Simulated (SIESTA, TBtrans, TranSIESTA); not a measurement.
# Green-function transport: 11 atomic layers of AlAs(001), As-terminated, between Al(100) leads (relaxed at zero bias, lead layers held), part 2 of 2

A study of how the conductance of 11 atomic layers of AlAs(001), As-terminated, between Al(100) leads (relaxed at zero bias, lead layers held) changes with the level of theory. The current runs along the third cell vector; the first and last atoms are layers of the leads.

SIESTA 5.4.2, TranSIESTA 5.4.2 and TBtrans 5.4.2; PBE, numerical atomic orbitals (DZP), PseudoDojo norm-conserving files converted to PSML; other levels are named step by step (the session's first sound run).

So far. Step 4 (The junction at zero bias): The cycle did not converge within its cap. Step 5 (Self-consistent junction, 0 V, case periodic cell): Counted from each run's Fermi level, the end layer's on-site energies lie 0.076 eV from those of the bulk electrode, a step that scatters a little.

### 6. T(E) at 0 V

This step: PBE, numerical atomic orbitals (DZP), PseudoDojo norm-conserving files converted to PSML; Hamiltonian of the periodic cell between leads' self-energies (TBtrans 5.4.2).

T(E) comes from the Green function of the saved Hamiltonian with both leads attached, energy by energy.

The input, TBT.fdf:

```
TS.Voltage 0 eV
TBT.HS DEV.TSHS
%block TBT.k
  12 0 0 0.0
  0 12 0 0.0
  0 0 1 0.0
%endblock TBT.k
%block TBT.Contour.line
  from -0.62 eV to 0.62 eV
  delta 0.04 eV
  method mid-rule
%endblock TBT.Contour.line
TBT.T.Bulk true
TBT.DOS.Gf true
TBT.T.Eig 0
TBT.Elecs.Eta 0.0001 eV
%include DEV.fdf
```

Started as:

```bash
$ OMP_NUM_THREADS=1 mpirun -n 4 tbtrans TBT.fdf > periodic.tbt0.out
```

Run time: 2.3 min. Hardware: 4 MPI ranks of Arm Neoverse N1, shared host; peak memory 0.27 GiB.

This step gave:

| Quantity | Value |
| --- | --- |
| transmission at the Fermi level | 0.005679 |
| open channels of the lead | 3.173 |
| conductance | 0.005939 G₀ |
| conductance per area | 2.82e12 S/m² |

One spin. Table of transmission by energy, zero at the Fermi level:

| energy (eV) | transmission |
| --- | --- |
| -0.600 | 0.00263 |
| -0.560 | 0.00257 |
| -0.520 | 0.00263 |
| -0.480 | 0.00259 |
| -0.440 | 0.00302 |
| -0.400 | 0.00775 |
| -0.360 | 0.00605 |
| -0.320 | 0.00705 |
| -0.280 | 0.00746 |
| -0.240 | 0.00724 |
| -0.200 | 0.00878 |
| -0.160 | 0.0112 |
| -0.120 | 0.00984 |
| -0.080 | 0.00644 |
| -0.040 | 0.00599 |
| 0.000 | 0.00568 |
| 0.040 | 0.00549 |
| 0.080 | 0.00653 |
| 0.120 | 0.00658 |
| 0.160 | 0.00702 |
| 0.200 | 0.00787 |
| 0.240 | 0.00873 |
| 0.280 | 0.0101 |
| 0.320 | 0.0128 |
| 0.360 | 0.0199 |
| 0.400 | 0.0233 |
| 0.440 | 0.0257 |
| 0.480 | 0.0250 |
| 0.520 | 0.0318 |
| 0.560 | 0.0489 |
| 0.600 | 0.0691 |

At the mean Fermi level; k in fractions of b1, b2. Transmission by k, the first 40 of 74 rows:

| k1 | k2 | weight | t |
| --- | --- | --- | --- |
| -0.4167 | 0 | 0.01389 | 0.01197 |
| -0.3333 | 0 | 0.01389 | 0.03118 |
| -0.25 | 0 | 0.01389 | 0.01689 |
| -0.1667 | 0 | 0.01389 | 0.01213 |
| -0.08333 | 0 | 0.01389 | 0.04172 |
| 0 | 0 | 0.006944 | 0.01905 |
| 0.5 | 0 | 0.006944 | 1.58e-8 |
| -0.4167 | 0.08333 | 0.01389 | 4.67e-5 |
| -0.3333 | 0.08333 | 0.01389 | 0.003737 |
| -0.25 | 0.08333 | 0.01389 | 9.90e-4 |
| -0.1667 | 0.08333 | 0.01389 | 0.001449 |
| -0.08333 | 0.08333 | 0.01389 | 0.002802 |
| 0 | 0.08333 | 0.01389 | 0.0399 |
| 0.08333 | 0.08333 | 0.01389 | 0.002802 |
| 0.1667 | 0.08333 | 0.01389 | 0.001449 |
| 0.25 | 0.08333 | 0.01389 | 9.90e-4 |
| 0.3333 | 0.08333 | 0.01389 | 0.003737 |
| 0.4167 | 0.08333 | 0.01389 | 4.67e-5 |
| 0.5 | 0.08333 | 0.01389 | 8.67e-5 |
| -0.4167 | 0.1667 | 0.01389 | 3.22e-4 |
| -0.3333 | 0.1667 | 0.01389 | 4.21e-4 |
| -0.25 | 0.1667 | 0.01389 | 7.68e-4 |
| -0.1667 | 0.1667 | 0.01389 | 0.001036 |
| -0.08333 | 0.1667 | 0.01389 | 0.001691 |
| 0 | 0.1667 | 0.01389 | 0.0127 |
| 0.08333 | 0.1667 | 0.01389 | 0.001691 |
| 0.1667 | 0.1667 | 0.01389 | 0.001036 |
| 0.25 | 0.1667 | 0.01389 | 7.68e-4 |
| 0.3333 | 0.1667 | 0.01389 | 4.21e-4 |
| 0.4167 | 0.1667 | 0.01389 | 3.22e-4 |
| 0.5 | 0.1667 | 0.01389 | 1.26e-4 |
| -0.4167 | 0.25 | 0.01389 | 8.32e-4 |
| -0.3333 | 0.25 | 0.01389 | 0.003947 |
| -0.25 | 0.25 | 0.01389 | 0.001359 |
| -0.1667 | 0.25 | 0.01389 | 7.05e-4 |
| -0.08333 | 0.25 | 0.01389 | 7.95e-4 |
| 0 | 0.25 | 0.01389 | 0.02037 |
| 0.08333 | 0.25 | 0.01389 | 7.95e-4 |
| 0.1667 | 0.25 | 0.01389 | 7.05e-4 |
| 0.25 | 0.25 | 0.01389 | 0.001359 |

Mulliken DOS an atom, one spin over height of the atomic layer and energy from the Fermi level.

Values in states/eV, 22 rows by 16 columns, each cell a mean:
```
0.159 0.247 0.169 0.167 0.063 0.064 0.039 0.054 0.039 0.066 0.064 0.168 0.172 0.242 0.201 0.159
0.158 0.249 0.174 0.161 0.057 0.053 0.031 0.039 0.031 0.055 0.059 0.163 0.179 0.244 0.201 0.158
0.152 0.242 0.151 0.147 0.045 0.041 0.022 0.027 0.022 0.042 0.047 0.149 0.149 0.244 0.198 0.162
0.149 0.235 0.154 0.156 0.046 0.038 0.020 0.024 0.020 0.039 0.045 0.157 0.153 0.228 0.187 0.152
0.147 0.222 0.147 0.144 0.046 0.039 0.021 0.026 0.021 0.039 0.046 0.147 0.148 0.218 0.186 0.151
0.155 0.225 0.140 0.132 0.041 0.031 0.016 0.017 0.016 0.031 0.041 0.133 0.141 0.218 0.194 0.154
0.139 0.207 0.133 0.125 0.039 0.027 0.013 0.014 0.013 0.026 0.037 0.123 0.131 0.194 0.172 0.147
0.140 0.201 0.131 0.118 0.036 0.025 0.012 0.012 0.012 0.025 0.036 0.117 0.129 0.189 0.171 0.144
0.159 0.232 0.146 0.121 0.036 0.023 0.011 0.011 0.011 0.022 0.034 0.111 0.129 0.187 0.170 0.143
0.155 0.217 0.137 0.112 0.034 0.022 0.011 0.010 0.010 0.021 0.033 0.109 0.130 0.191 0.178 0.149
0.162 0.201 0.119 0.094 0.028 0.019 0.009 0.009 0.009 0.020 0.029 0.097 0.122 0.193 0.195 0.166
0.160 0.197 0.112 0.089 0.028 0.019 0.009 0.008 0.009 0.018 0.027 0.088 0.112 0.189 0.192 0.165
0.162 0.197 0.111 0.087 0.028 0.018 0.009 0.008 0.009 0.018 0.027 0.087 0.111 0.190 0.192 0.168
0.179 0.203 0.112 0.087 0.029 0.018 0.009 0.008 0.009 0.018 0.029 0.088 0.112 0.190 0.200 0.179
0.178 0.210 0.116 0.090 0.030 0.018 0.010 0.009 0.010 0.018 0.030 0.091 0.117 0.205 0.217 0.187
0.165 0.203 0.115 0.086 0.030 0.018 0.009 0.008 0.009 0.018 0.029 0.084 0.113 0.197 0.202 0.169
0.148 0.190 0.114 0.083 0.030 0.018 0.009 0.007 0.009 0.018 0.030 0.084 0.114 0.187 0.184 0.152
0.139 0.175 0.109 0.076 0.029 0.017 0.009 0.007 0.009 0.017 0.031 0.081 0.112 0.172 0.171 0.144
0.144 0.170 0.104 0.070 0.027 0.015 0.008 0.006 0.008 0.016 0.028 0.073 0.106 0.163 0.170 0.143
0.155 0.172 0.102 0.065 0.025 0.014 0.007 0.006 0.007 0.014 0.025 0.067 0.102 0.167 0.186 0.158
0.150 0.171 0.104 0.064 0.025 0.014 0.007 0.006 0.007 0.014 0.025 0.065 0.104 0.167 0.181 0.150
0.143 0.165 0.105 0.063 0.025 0.014 0.007 0.005 0.007 0.014 0.025 0.063 0.104 0.156 0.166 0.139
```
Columns: height of the atomic layer (Å) from 8.96 to 32.5 (not evenly spaced); rows upwards: energy from the Fermi level (eV) from -0.6 to 0.6.

One spin. Open channels of the lead against energy, zero at the Fermi level:

| energy (eV) | open channels of the lead |
| --- | --- |
| -0.600 | 3.06 |
| -0.560 | 3.01 |
| -0.520 | 3.01 |
| -0.480 | 3.01 |
| -0.440 | 3.01 |
| -0.400 | 3.06 |
| -0.360 | 3.12 |
| -0.320 | 3.14 |
| -0.280 | 3.14 |
| -0.240 | 3.20 |
| -0.200 | 3.26 |
| -0.160 | 3.26 |
| -0.120 | 3.26 |
| -0.080 | 3.31 |
| -0.040 | 3.31 |
| 0.000 | 3.17 |
| 0.040 | 3.23 |
| 0.080 | 3.23 |
| 0.120 | 3.17 |
| 0.160 | 3.13 |
| 0.200 | 3.13 |
| 0.240 | 3.13 |
| 0.280 | 3.19 |
| 0.320 | 3.35 |
| 0.360 | 3.35 |
| 0.400 | 3.35 |
| 0.440 | 3.30 |
| 0.480 | 3.33 |
| 0.520 | 3.55 |
| 0.560 | 3.55 |
| 0.600 | 3.66 |

One spin; device region. Density of states, device against energy, zero at the Fermi level; read off at these points:

energy (eV), density of states, device (states/eV) and a bar from the least value:
```
   -0.600       1.96 
   -0.560       1.99 #
   -0.480       2.13 ###
   -0.440       2.01 #
   -0.360       2.10 ###
   -0.320       2.21 #####
   -0.240       2.45 #########
   -0.200       2.55 ###########
   -0.160       2.50 ##########
   -0.080       2.32 #######
   -0.040       2.33 #######
    0.000       2.32 #######
    0.040       2.43 #########
    0.080       2.34 #######
    0.120       2.63 #############
    0.160       2.26 ######
    0.200       2.37 ########
    0.240       2.33 #######
    0.320       2.69 ##############
    0.360       2.64 #############
    0.440       2.76 ###############
    0.480       2.89 ##################
    0.560       3.54 ##############################
    0.600       2.89 ##################
```

The conductance is 0.00594 G0. By hand: With G0 = 2e²/h = 77.48 µS, G = 0.00594 × 77.48 µS = 0.460 µS, a resistance of 2.17 MΩ a cell. Per area that is a resistance of 0.355 Ω µm². The largest transmission lies at k = (-0.08, 0.00), 0.042.

### 7. The junction at zero bias, case basis SZP, periodic cell

This step: PBE, numerical atomic orbitals (SZP), PseudoDojo norm-conserving files converted to PSML; periodic run of the junction (SIESTA 5.4.2).

Changed here: basis SZP, periodic cell. A smaller basis is cheaper as a rule and a larger one more complete; the conductance shows what that is worth. The electrode was run again at this level first.

The input, DEV.fdf:

```
SystemLabel DEV
NumberOfAtoms 37
NumberOfSpecies 2
%block ChemicalSpeciesLabel
  1 13 Al
  2 33 As
%endblock ChemicalSpeciesLabel
LatticeConstant 1.0 Ang
%block LatticeVectors
  4.040000 0.000000 0.000000
  0.000000 4.040000 0.000000
  0.000000 0.000000 41.479798
%endblock LatticeVectors
AtomicCoordinatesFormat Ang
%block AtomicCoordinatesAndAtomicSpecies
  0.000000 0.000000 1.010000 1
  2.020000 2.020000 1.010000 1
  2.020000 0.000000 3.030000 1
  0.000000 2.020000 3.030000 1
  0.000000 0.000000 5.050000 1
  2.020000 2.020000 5.050000 1
  2.020000 0.000000 7.070000 1
  0.000000 2.020000 7.070000 1
  0.000000 0.000000 8.920455 1
  2.020000 2.020000 9.006023 1
  2.020000 0.000000 10.750033 1
  0.000000 2.020000 10.945330 1
  -0.000000 -0.000000 12.684081 2
  2.020000 -0.000000 14.151825 1
  2.020000 2.020000 15.548053 2
  0.000000 2.020000 16.948656 1
  -0.000000 -0.000000 18.339592 2
  2.020000 -0.000000 19.729881 1
  2.020000 2.020000 21.121022 2
  -0.000000 2.020000 22.511427 1
  -0.000000 0.000000 23.912558 2
  2.020000 -0.000000 25.309892 1
  2.020000 2.020000 26.779781 2
  2.020000 -0.000000 28.716004 1
  0.000000 2.020000 28.519580 1
  0.000000 0.000000 30.471715 1
  2.020000 2.020000 30.563578 1
  2.020000 0.000000 32.442789 1
  -0.000000 2.020000 32.457539 1
  0.000000 0.000000 34.409798 1
  2.020000 2.020000 34.409798 1
  2.020000 0.000000 36.429798 1
  0.000000 2.020000 36.429798 1
  0.000000 0.000000 38.449798 1
  2.020000 2.020000 38.449798 1
  2.020000 0.000000 40.469798 1
  0.000000 2.020000 40.469798 1
%endblock AtomicCoordinatesAndAtomicSpecies
XC.Functional GGA
XC.Authors PBE
PAO.BasisSize SZP
PAO.EnergyShift 0.01 Ry
PAO.SplitNorm 0.15
Mesh.Cutoff 250 Ry
ElectronicTemperature 300 K
Spin non-polarized
MaxSCFIterations 200
SCF.MustConverge true
SCF.DM.Tolerance 0.0001
SCF.H.Tolerance 0.001 eV
SCF.Mixer.Method Pulay
SCF.Mixer.Weight 0.05
SCF.Mixer.History 10
WriteMullikenPop 1
%block kgrid.MonkhorstPack
  6 0 0 0.0
  0 6 0 0.0
  0 0 2 0.0
%endblock kgrid.MonkhorstPack
%block TS.Elecs
  Left
  Right
%endblock TS.Elecs
%block TS.Elec.Left
  HS ELEC.TSHS
  DM-init bulk
  chemical-potential Left
  semi-inf-direction -A3
  electrode-position 1
  bulk true
  Eta 0.0001 eV
  Out-of-core true
  tbt.Out-of-core false
%endblock TS.Elec.Left
%block TS.Elec.Right
  HS ELEC.TSHS
  DM-init bulk
  chemical-potential Right
  semi-inf-direction +A3
  electrode-position end -1
  bulk true
  Eta 0.0001 eV
  Out-of-core true
  tbt.Out-of-core false
%endblock TS.Elec.Right
%block TS.ChemPots
  Left
  Right
%endblock TS.ChemPots
%block TS.ChemPot.Left
  mu V/2
  contour.eq
    begin
      C-Left
      T-Left
    end
%endblock TS.ChemPot.Left
%block TS.Contour.C-Left
  part circle
  from -60.0 eV + V/2 to -10 kT + V/2
  points 40
  method g-legendre
%endblock TS.Contour.C-Left
%block TS.Contour.T-Left
  part tail
  from prev to inf
  points 10
  method g-fermi
%endblock TS.Contour.T-Left
%block TS.ChemPot.Right
  mu -V/2
  contour.eq
    begin
      C-Right
      T-Right
    end
%endblock TS.ChemPot.Right
%block TS.Contour.C-Right
  part circle
  from -60.0 eV - V/2 to -10 kT - V/2
  points 40
  method g-legendre
%endblock TS.Contour.C-Right
%block TS.Contour.T-Right
  part tail
  from prev to inf
  points 10
  method g-fermi
%endblock TS.Contour.T-Right
TS.Elecs.Neglect.Principal true
TS.Contours.Eq.Pole 2.5 eV
%block TS.Contours.nEq
  neq
%endblock TS.Contours.nEq
%block TS.Contour.nEq.neq
  part line
  from -|V|/2 - 5 kT to |V|/2 + 5 kT
  delta 0.02 eV
  method mid-rule
%endblock TS.Contour.nEq.neq
Diag.ParallelOverK true
SaveElectrostaticPotential true
DM.UseSaveDM true
SolutionMethod diagon
TS.HS.Save true
```

Started as:

```bash
$ OMP_NUM_THREADS=1 mpirun -n 4 siesta DEV.fdf > szp.scf0.out
```

Elapsed: 4 min, on 4 MPI ranks; peak memory 1.4 GiB.

Counted from each run's Fermi level, the end layer's on-site energies lie 0.078 eV from those of the bulk electrode, a step that scatters a little. The largest force on an atom between the electrode layers is 0.55 eV/Å.

### 8. Transmission at zero bias

This step: PBE, numerical atomic orbitals (SZP), PseudoDojo norm-conserving files converted to PSML; Hamiltonian of the periodic cell between leads' self-energies (TBtrans 5.4.2).

TBT.fdf is that of step 6.

Started as:

```bash
$ OMP_NUM_THREADS=1 mpirun -n 4 tbtrans TBT.fdf > szp.tbt0.out
```

The job ended after 53 s (4 MPI ranks; peak memory 0.26 GiB).

One spin. The transmission by energy, zero at the Fermi level:

| energy (eV) | transmission |
| --- | --- |
| -0.600 | 0.00234 |
| -0.560 | 0.00208 |
| -0.520 | 0.00223 |
| -0.480 | 0.00225 |
| -0.440 | 0.00238 |
| -0.400 | 0.00285 |
| -0.360 | 0.00418 |
| -0.320 | 0.00561 |
| -0.280 | 0.00679 |
| -0.240 | 0.00925 |
| -0.200 | 0.00703 |
| -0.160 | 0.00886 |
| -0.120 | 0.0104 |
| -0.080 | 0.00609 |
| -0.040 | 0.00541 |
| 0.000 | 0.00497 |
| 0.040 | 0.00469 |
| 0.080 | 0.00561 |
| 0.120 | 0.00538 |
| 0.160 | 0.00637 |
| 0.200 | 0.00707 |
| 0.240 | 0.00726 |
| 0.280 | 0.00827 |
| 0.320 | 0.0102 |
| 0.360 | 0.0111 |
| 0.400 | 0.0147 |
| 0.440 | 0.0198 |
| 0.480 | 0.0200 |
| 0.520 | 0.0211 |
| 0.560 | 0.0267 |
| 0.600 | 0.0372 |

The conductance is 0.00526 G0, 11 % under that of the case periodic cell. Per area that is a resistance of 0.401 Ω µm².

### 9. The junction at zero bias, case functional LDA, periodic cell

This step: LDA, numerical atomic orbitals (DZP), PseudoDojo norm-conserving files converted to PSML; periodic run of the junction (SIESTA 5.4.2).

Changed here: functional LDA, periodic cell. The functional moves the levels of the channel against the Fermi level. The electrode was run again at this level first.

Changes to DEV.fdf since step 7:

```diff
@@ -53,5 +53,5 @@
 %endblock AtomicCoordinatesAndAtomicSpecies
-XC.Functional GGA
-XC.Authors PBE
-PAO.BasisSize SZP
+XC.Functional LDA
+XC.Authors PW92
+PAO.BasisSize DZP
 PAO.EnergyShift 0.01 Ry
```

Started as:

```bash
$ OMP_NUM_THREADS=1 mpirun -n 4 siesta DEV.fdf > lda.scf0.out
```

It took 7.2 min on 4 MPI ranks; peak memory 1.8 GiB.

Counted from each run's Fermi level, the end layer's on-site energies lie 0.077 eV from those of the bulk electrode, a step that scatters a little.

### 10. T(E) at 0 V (run 2)

This step: LDA, numerical atomic orbitals (DZP), PseudoDojo norm-conserving files converted to PSML; Hamiltonian of the periodic cell between leads' self-energies (TBtrans 5.4.2).

TBT.fdf is that of step 8.

Started as:

```bash
$ OMP_NUM_THREADS=1 mpirun -n 4 tbtrans TBT.fdf > lda.tbt0.out
```

Elapsed: 2.5 min, on 4 MPI ranks; peak memory 0.27 GiB.

One spin. Transmission against energy, zero at the Fermi level:

| energy (eV) | transmission |
| --- | --- |
| -0.600 | 0.00351 |
| -0.560 | 0.00351 |
| -0.520 | 0.00329 |
| -0.480 | 0.00329 |
| -0.440 | 0.00654 |
| -0.400 | 0.00619 |
| -0.360 | 0.00718 |
| -0.320 | 0.00894 |
| -0.280 | 0.00812 |
| -0.240 | 0.00931 |
| -0.200 | 0.0124 |
| -0.160 | 0.0143 |
| -0.120 | 0.00807 |
| -0.080 | 0.00764 |
| -0.040 | 0.00725 |
| 0.000 | 0.00674 |
| 0.040 | 0.00667 |
| 0.080 | 0.00765 |
| 0.120 | 0.00797 |
| 0.160 | 0.00841 |
| 0.200 | 0.00974 |
| 0.240 | 0.0101 |
| 0.280 | 0.0142 |
| 0.320 | 0.0147 |
| 0.360 | 0.0227 |
| 0.400 | 0.0262 |
| 0.440 | 0.0298 |
| 0.480 | 0.0277 |
| 0.520 | 0.0378 |
| 0.560 | 0.0609 |
| 0.600 | 0.0782 |

The conductance is 0.00706 G0, 19 % over that of the case periodic cell. Per area that is a resistance of 0.299 Ω µm².

### 11. Self-consistent junction, 0 V

This step: PBE, numerical atomic orbitals (DZP), PseudoDojo norm-conserving files converted to PSML; periodic run of the junction (SIESTA 5.4.2).

 The transverse mesh named in this case acts in the transmission step alone.

Changes to DEV.fdf since step 9:

```diff
@@ -53,4 +53,4 @@
 %endblock AtomicCoordinatesAndAtomicSpecies
-XC.Functional LDA
-XC.Authors PW92
+XC.Functional GGA
+XC.Authors PBE
 PAO.BasisSize DZP
```

Started as:

```bash
$ OMP_NUM_THREADS=1 mpirun -n 4 siesta DEV.fdf > dense.scf0.out
```

It took 7.4 min on 4 MPI ranks; peak memory 1.8 GiB.

Counted from each run's Fermi level, the end layer's on-site energies lie 0.076 eV from those of the bulk electrode, a step that scatters a little.

### 12. Transmission at zero bias

This step: PBE, numerical atomic orbitals (DZP), PseudoDojo norm-conserving files converted to PSML; Hamiltonian of the periodic cell between leads' self-energies (TBtrans 5.4.2).

Changes to TBT.fdf since step 10:

```diff
@@ -3,4 +3,4 @@
 %block TBT.k
-  12 0 0 0.0
-  0 12 0 0.0
+  24 0 0 0.0
+  0 24 0 0.0
   0 0 1 0.0
```

Started as:

```bash
$ OMP_NUM_THREADS=1 mpirun -n 4 tbtrans TBT.fdf > dense.tbt0.out
```

Wall time 9.7 min (4 MPI ranks); peak memory 0.28 GiB.

One spin. Table of transmission by energy, zero at the Fermi level:

| energy (eV) | transmission |
| --- | --- |
| -0.600 | 0.00328 |
| -0.560 | 0.00303 |
| -0.480 | 0.00286 |
| -0.440 | 0.00286 |
| -0.360 | 0.00367 |
| -0.320 | 0.00426 |
| -0.240 | 0.00578 |
| -0.200 | 0.00710 |
| -0.160 | 0.00804 |
| -0.080 | 0.00821 |
| -0.040 | 0.00946 |
| 0.000 | 0.00670 |
| 0.040 | 0.00789 |
| 0.080 | 0.0117 |
| 0.160 | 0.00781 |
| 0.200 | 0.00839 |
| 0.240 | 0.00901 |
| 0.320 | 0.0123 |
| 0.360 | 0.0174 |
| 0.440 | 0.0264 |
| 0.480 | 0.0313 |
| 0.560 | 0.0467 |
| 0.600 | 0.0622 |

The conductance is 0.00811 G0, 37 % over that of the case periodic cell. That is a thermal mean; T at the Fermi level itself gives 0.00670 G0, and T(E) is not smooth near it. Per area that is a resistance of 0.260 Ω µm².

### 13. Levels compared

This step: transmission of one junction over levels of basis, functional and code, with cost (SIESTA post-processed).

The levels are set side by side. They share one geometry, unless a row names other leads, so they differ by the settings that each row names.

Times from shared hosts. Ladder, by row:

| level | program | T at E_F, sum over listed spins | conductance (G0) | r.m.s. of T(E) from the first row | core-minutes, all zero-bias steps |
| --- | --- | --- | --- | --- | --- |
| periodic cell | TBtrans | 0.005679 | 0.005939 | 0 | 37.48 |
| basis SZP, periodic cell | TBtrans | 0.004974 | 0.005256 | 0.007822 | 20.45 |
| functional LDA, periodic cell | TBtrans | 0.00674 | 0.007057 | 0.00356 | 40.86 |
| periodic cell, transverse k mesh 24×24 | TBtrans | 0.006702 | 0.008112 | 0.002952 | 70.24 |

1e-10 stands for smaller values and for energies where a level's lead has no channel. Transmission against energy, zero at the Fermi level:

| energy (eV) | periodic cell | basis SZP, periodic cell | functional LDA, periodic cell | periodic cell, transverse k mesh … |
| --- | --- | --- | --- | --- |
| -0.600 | 0.00263 | 0.00234 | 0.00351 | 0.00328 |
| -0.560 | 0.00257 | 0.00208 | 0.00351 | 0.00303 |
| -0.520 | 0.00263 | 0.00223 | 0.00329 | 0.00292 |
| -0.440 | 0.00302 | 0.00238 | 0.00654 | 0.00286 |
| -0.400 | 0.00775 | 0.00285 | 0.00619 | 0.00431 |
| -0.360 | 0.00605 | 0.00418 | 0.00718 | 0.00367 |
| -0.320 | 0.00705 | 0.00561 | 0.00894 | 0.00426 |
| -0.280 | 0.00746 | 0.00679 | 0.00812 | 0.00473 |
| -0.200 | 0.00878 | 0.00703 | 0.0124 | 0.00710 |
| -0.160 | 0.0112 | 0.00886 | 0.0143 | 0.00804 |
| -0.120 | 0.00984 | 0.0104 | 0.00807 | 0.00799 |
| -0.080 | 0.00644 | 0.00609 | 0.00764 | 0.00821 |
| -0.040 | 0.00599 | 0.00541 | 0.00725 | 0.00946 |
| 0.000 | 0.00568 | 0.00497 | 0.00674 | 0.00670 |
| 0.040 | 0.00549 | 0.00469 | 0.00667 | 0.00789 |
| 0.080 | 0.00653 | 0.00561 | 0.00765 | 0.0117 |
| 0.120 | 0.00658 | 0.00538 | 0.00797 | 0.00965 |
| 0.160 | 0.00702 | 0.00637 | 0.00841 | 0.00781 |
| 0.200 | 0.00787 | 0.00707 | 0.00974 | 0.00839 |
| 0.280 | 0.0101 | 0.00827 | 0.0142 | 0.0103 |
| 0.320 | 0.0128 | 0.0102 | 0.0147 | 0.0123 |
| 0.360 | 0.0199 | 0.0111 | 0.0227 | 0.0174 |
| 0.400 | 0.0233 | 0.0147 | 0.0262 | 0.0272 |
| 0.440 | 0.0257 | 0.0198 | 0.0298 | 0.0264 |
| 0.520 | 0.0318 | 0.0211 | 0.0378 | 0.0385 |
| 0.560 | 0.0489 | 0.0267 | 0.0609 | 0.0467 |
| 0.600 | 0.0691 | 0.0372 | 0.0782 | 0.0622 |

### 14. What came out

| Item | Value |
| --- | --- |
| conductance, periodic cell | 0.00594 G₀ |
| conductance, basis SZP, periodic cell | 0.00526 G₀ |
| conductance, functional LDA, periodic cell | 0.00706 G₀ |
| conductance, periodic cell, transverse k mesh 24×24 | 0.00811 G₀ |
| largest force component left on a free atom in the relaxation shown, at its settings | 0.0579 eV/Å |

What this shows: The conductance is 0.00594 G0 by periodic cell and spans 0.00526 (basis SZP, periodic cell) to 0.00811 G0 (periodic cell, transverse k mesh 24×24) over the 4 levels of the ladder counted here; side tests aren't counted. So the choice matters moderately. In the case periodic cell the junction passes 0.18 % of what the lead's channels allow, which is tunnelling. Among rungs that give a conductance the cost spans 20 to 70 core-minutes on shared hosts, where costs within about 30 % count as alike and the number of cycles enters too; no other level comes within 10 % of the conductance by periodic cell. In the case periodic cell, transverse k mesh 24×24 T(E) doesn't run one way near the Fermi level; it lies from 0.0067 to 0.012 within 0.08 eV. T(E) is not on one transverse mesh throughout (12×12 and 24×24), so differences between cases hold the meshes' errors too. The barrier is strained to the lead's lattice, with one termination and registry; semilocal functionals give it too small a gap. Of the session's 16 records, 4 are not shown: repeated electrode runs and relaxations, cycles of the same form as earlier ones, some side tests of settings, or summaries that rest on unsound runs.

[Logs are printed without paths, hosts, clocks, repeated set-up lines and the standing remarks that a program may print on its own settings, such as how far it seeks lower states.]

[Hosts, paths, dates, database ids (printed as entryN), source tags and the programs' standing remarks are cut or masked in the printed files.]
